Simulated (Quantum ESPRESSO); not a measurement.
# O K-edge XANES of Ti6O (P-31m), part 2 of 4

Aim: the near-edge shape at the O K edge of Ti6O (P-31m), and what the core hole does to it.

Quantum ESPRESSO 7.5; X-ray absorption near-edge structure, plane-wave PAW LDA, one-electron final states by a Lanczos continued fraction.

So far. Step 2 (The field without a hole): The mesh shows no gap, so the system is treated as a metal and the core electron is put at the Fermi level (neutral cell). Step 3 (Spectrum without a core hole, O atom 7): Main maxima below 24 eV (height): 2.4 eV (2.20), 3.6 eV (2.43), 10.8 eV (1.36), 15.2 eV (0.81), 18.7 eV (0.84) and 23.8 eV (0.84).

### 6. The atom with a core hole

Level of this step: all-electron atom with a core hole and its PAW potential, LDA, scalar-relativistic (Quantum ESPRESSO).

The frozen core must hold the hole, so the absorber gets a data set of its own.

File O.lda-n-kjpaw-1sch.ld1.in:

```
&input
   title='O', zed=8., rel=1, iswitch=3, dft='PZ',
   config='1s1 2s2 2p5'
/
&inputp
   file_pseudopw='O.lda-n-kjpaw-1sch.UPF', author='',
   lpaw=.true.,
   pseudotype=3,
   lloc=-1,
   rcloc=1.1,
   which_augfun='PSQ',
   rmatch_augfun_nc=.true.,
   nlcc=.true.,
   new_core_ps=.true.,
   rcore=0.7,
   tm=.true.,
   zval=7,
   lgipaw_reconstruction=.true., use_paw_as_gipaw=.true.
/
4
2S  1  0  2.00  0.00  1.00  1.30  0.0
2S  1  0  0.00  1.00  1.00  1.30  0.0
2P  2  1  5.00  0.00  0.90  1.35  0.0
2P  2  1  0.00  0.05  0.90  1.35  0.0
```

On the command line:

```
ld1.x < O.lda-n-kjpaw-1sch.ld1.in > O.lda-n-kjpaw-1sch.ld1.out
```

Log:

```text
     [... banner and references ...]
PAW data will be used for GIPAW calculation
     --------------------------- All-electron run ----------------------------

     O
     scalar relativistic calculation

     atomic number is  8.00
     dft =PZ   lsd =0 sic =0 latt =0  beta=0.20 tr2=1.0E-14
     Exchange-correlation= PZ
                           (   1   1   0   0   0   0   0)
     mesh =1095 r(mesh) =  99.04343 a.u. xmin = -7.00 dx = 0.01250
     1 Ry =  13.60569312 eV, c = 137.03599908

     n l     nl                  e(Ry)          e(Ha)          e(eV)
     1 0     1S 1( 1.00)       -41.9355       -20.9678      -570.5619
     2 0     2S 1( 2.00)        -1.9275        -0.9637       -26.2246
     2 1     2P 1( 5.00)        -0.8665        -0.4332       -11.7888

     final scf error:  4.0E-15 reached in  24 iterations

     Etot =    -110.050736 Ry,     -55.025368 Ha,   -1497.316544 eV

     Ekin =     109.503055 Ry,      54.751527 Ha,    1489.864957 eV
     Encl =    -270.735536 Ry,    -135.367768 Ha,   -3683.544616 eV
     Eh   =      63.959833 Ry,      31.979916 Ha,     870.217855 eV
     Exc  =     -12.778088 Ry,      -6.389044 Ha,    -173.854739 eV

     normalization and overlap integrals

     s(1S/1S) =  1.000000  <r> =   0.1934  <r2> =    0.0503  r(max) =   0.1266
     s(1S/2S) = -0.000240
     s(2S/2S) =  1.000000  <r> =   1.0741  <r2> =    1.4086  r(max) =   0.8151
     s(2P/2P) =  1.000000  <r> =   1.0981  <r2> =    1.6070  r(max) =   0.7104

     ------------------------ End of All-electron run ------------------------

     --------------------- Generating PAW atomic setup --------------------

      Generating local potential from pseudized AE potential:
      Matching radius rcloc =   1.1000

[...]
(   1   1   0   0   0   0   0)
     mesh =1095 r(mesh) =  99.04343 a.u. xmin = -7.00 dx = 0.01250
     1 Ry =  13.60569312 eV, c = 137.03599908

     n l     nl                  e(Ry)          e(Ha)          e(eV)
[...]
final scf error:  4.0E-15 reached in  24 iterations

     Etot =    -110.050736 Ry,     -55.025368 Ha,   -1497.316544 eV

     Ekin =     109.503055 Ry,      54.751527 Ha,    1489.864957 eV
     Encl =    -270.735536 Ry,    -135.367768 Ha,   -3683.544616 eV
     Eh   =      63.959833 Ry,      31.979916 Ha,     870.217855 eV
     Exc  =     -12.778088 Ry,      -6.389044 Ha,    -173.854739 eV

     normalization and overlap integrals

     s(1S/1S) =  1.000000  <r> =   0.1934  <r2> =    0.0503  r(max) =   0.1266
     s(1S/2S) = -0.000240
     s(2S/2S) =  1.000000  <r> =   1.0741  <r2> =    1.4086  r(max) =   0.8151
     s(2P/2P) =  1.000000  <r> =   1.0981  <r2> =    1.6070  r(max) =   0.7104

     ------------------------ End of All-electron run ------------------------

     ---------------------- Testing the pseudopotential ----------------------

     O
     scalar relativistic calculation

     atomic number is  8.00   valence charge is  7.00
     dft = SLA  PZ   NOGX NOGC   lsd =0 sic =0 latt =0  beta=0.20 tr2=1.0E-14
     mesh =1095 r(mesh) =  99.04343 xmin = -7.00 dx = 0.01250

     n l     nl             e AE (Ry)        e PS (Ry)    De AE-PS (Ry)
     1 0     2S   1( 2.00)       -1.92747       -1.92748        0.00000
     2 1     2P   1( 5.00)       -0.86646       -0.86647        0.00001

     eps = 5.9E-18  iter =  4

     Etot =    -110.050736 Ry,     -55.025368 Ha,   -1497.316544 eV
     Etotps =   -50.907907 Ry,     -25.453954 Ha,    -692.637362 eV

     Ekin =      48.297585 Ry,      24.148792 Ha,     657.122117 eV
     Encl =    -128.150435 Ry,     -64.075217 Ha,   -1743.575486 eV
     Ehrt =      41.723026 Ry,      20.861513 Ha,     567.670689 eV
     Ecxc =     -12.778083 Ry,      -6.389042 Ha,    -173.854681 eV
     (Ecc =      -0.066544 Ry,      -0.033272 Ha,      -0.905381 eV)

     ---------------------- End of pseudopotential test ----------------------
```

Wall time 0.77 s (1 MPI rank of Intel Xeon Platinum 8488C (Sapphire Rapids), shared host); peak memory 0.12 GiB.

Removing the core electron and adding it to the valence shell costs the free atom 530.6 eV.

### 7. Supercell with XCH, O atom 7

The holes are 5.1 Å apart. The excited electron is kept in the cell, where it fills the lowest empty states and screens the hole.

File scf.in:

```
&control
   calculation='scf', prefix='x', pseudo_dir='../pp', outdir='tmp', tprnfor=.true.
/
&system
   ibrav=0, nat=14, ntyp=3, nbnd=97
   ecutwfc=52, ecutrho=560
   occupations='smearing', smearing='mv', degauss=0.015
/
&electrons
   conv_thr=1.4e-07, electron_maxstep=120
   mixing_beta=0.5
/
ATOMIC_SPECIES
Ti 1.0 Ti.lda-spn-kjpaw.UPF
O0 1.0 O.lda-n-kjpaw-1sch.UPF
O 1.0 O.lda-n-kjpaw.UPF
CELL_PARAMETERS angstrom
  2.56500000 -4.44271032 0.00000000
  -2.56500000 -4.44271032 0.00000000
  0.00000000 0.00000000 -9.48000000
ATOMIC_POSITIONS crystal
Ti   0.00000000 0.66700000 0.62500000
Ti   0.00000000 0.66700000 0.12500000
Ti   0.66700000 0.33300000 0.62500000
Ti   0.66700000 0.33300000 0.12500000
Ti   0.33300000 0.00000000 0.62500000
Ti   0.33300000 0.00000000 0.12500000
Ti   0.00000000 0.33300000 0.87500000
Ti   0.00000000 0.33300000 0.37500000
Ti   0.66700000 0.00000000 0.87500000
Ti   0.66700000 0.00000000 0.37500000
Ti   0.33300000 0.66700000 0.87500000
Ti   0.33300000 0.66700000 0.37500000
O0   0.00000000 0.00000000 0.00000000
O    0.00000000 0.00000000 0.50000000
K_POINTS automatic
6 6 3 0 0 0
```

On the command line:

```
OMP_NUM_THREADS=1 mpirun --oversubscribe --bind-to none -np 4 pw.x -nk 4 -in scf.in > scf.out
```

Log:

```text
     [... banner and references ...]
[banner, memory and clock lines left out]
using ibrav=0 with symmetry is DISCOURAGED, use correct ibrav instead

     G-vector sticks info

     bravais-lattice index     =            0
     lattice parameter (alat)  =       9.6943  a.u.
     unit-cell volume          =    1458.0429 (a.u.)^3
     number of atoms/cell      =           14
     number of atomic types    =            3
     number of electrons       =       157.00
     number of Kohn-Sham states=           97
     kinetic-energy cutoff     =      52.0000  Ry
     charge density cutoff     =     560.0000  Ry
     scf convergence threshold =      1.4E-07
     mixing beta               =       0.5000
     number of iterations used =            8  plain     mixing
     Exchange-correlation= SLA  PZ   NOGX NOGC
                           (   1   1   0   0   0   0   0)

     celldm(1)=   9.694295  celldm(2)=   0.000000  celldm(3)=   0.000000
     celldm(4)=   0.000000  celldm(5)=   0.000000  celldm(6)=   0.000000

     crystal axes: (cart. coord. in units of alat)
               a(1) = (   0.500000  -0.866025   0.000000 )
               a(2) = (  -0.500000  -0.866025   0.000000 )
               a(3) = (   0.000000   0.000000  -1.847953 )

     reciprocal axes: (cart. coord. in units 2 pi/alat)
               b(1) = (  1.000000 -0.577350  0.000000 )
               b(2) = ( -1.000000 -0.577350 -0.000000 )
               b(3) = (  0.000000 -0.000000 -0.541139 )

     PseudoPot. #1 for Ti:     Pseudo is Projector augmented-wave + core cor, Zval = 12.0

     ../pp/O.lda-n-kjpaw-1sch.UPF
     Pseudo is Projector augmented-wave + core cor, Zval =  7.0
[...]
iteration # 13     ecut=    52.00 Ry     beta= 0.50
     Davidson diagonalization with overlap
     ethr =  4.61E-10,  avg # of iterations =  4.0

     End of self-consistent calculation

          k = 0.0000-0.0000 0.0000 (  9221 PWs)   bands (ev):

   -42.9618 -42.8946 -42.8889 -42.8337 -42.8337 -42.8303 -42.8303 -42.8225
   -42.7926 -42.7926 -42.7902 -42.7902 -20.0903 -19.7919 -19.7679 -19.7679
   -19.6593 -19.6490 -19.6210 -19.6210 -19.5691 -19.5618 -19.5618 -19.5460
[...]
13.4923  13.4923  13.5401  13.9049  13.9049  13.9136  13.9136  14.0442
    14.4378  14.4378  14.6907  14.6908  14.7707  14.7971  14.7971  14.8191
    14.8560

     [... bands of 16 further k-points ...]

     the Fermi energy is    13.3685 ev

!    total energy              =   -2252.23909461 Ry
     total all-electron energy =    -20708.290705 Ry
     estimated scf accuracy    <       0.00000006 Ry
     smearing contrib. (-TS)   =       0.00350804 Ry
     internal energy E=F+TS    =   -2252.24260265 Ry

     The total energy is F=E-TS. E is the sum of the following terms:
     one-electron contribution =    -502.98039919 Ry
     hartree contribution      =     319.44810209 Ry
     xc contribution           =    -236.98472968 Ry
     ewald contribution        =   -1077.67746400 Ry
     one-center paw contrib.   =    -754.04811187 Ry

     convergence has been achieved in  13 iterations

     Forces acting on atoms (cartesian axes, Ry/au):

     atom    1 type  1   force =    -0.00489343   -0.00847566   -0.01554951
     atom    2 type  1   force =     0.01615682    0.02798444   -0.03407525
     atom    3 type  1   force =     0.00978685    0.00000000   -0.01554951
[...]
atom   13 type  2   force =    -0.00000000   -0.00000000    0.00000000
     atom   14 type  3   force =     0.00000000    0.00000000    0.00000000

     Total force =     0.123520     Total SCF correction =     0.001112

     XML data file, charge density, pseudopotentials, collected wavefunctions
```

It took 2.4 min on 4 MPI ranks; peak memory 0.55 GiB.

Energy with the hole: -281750.648 eV, cores included.

(Continued in part 3 of 4.)

[Banner, clock and machine lines of the logs are left out without a mark of their own.]

[Logs are printed without paths, hosts, clocks, repeated set-up lines and the standing remarks that a program may print on its own settings, such as how far it seeks lower states.]

[Hosts, paths, dates, database ids (printed as entryN), source tags and the programs' standing remarks are cut or masked in the printed files.]

[Lists of maxima count a maximum above −3 eV only where it reaches 4 % of the highest in the window and stands out from its surroundings by 2 % of it (1.5 % where it reaches 55 %); shoulders and weaker maxima are passed over, and of the rest the first, up to two pre-edge ones and the few strongest are named.]
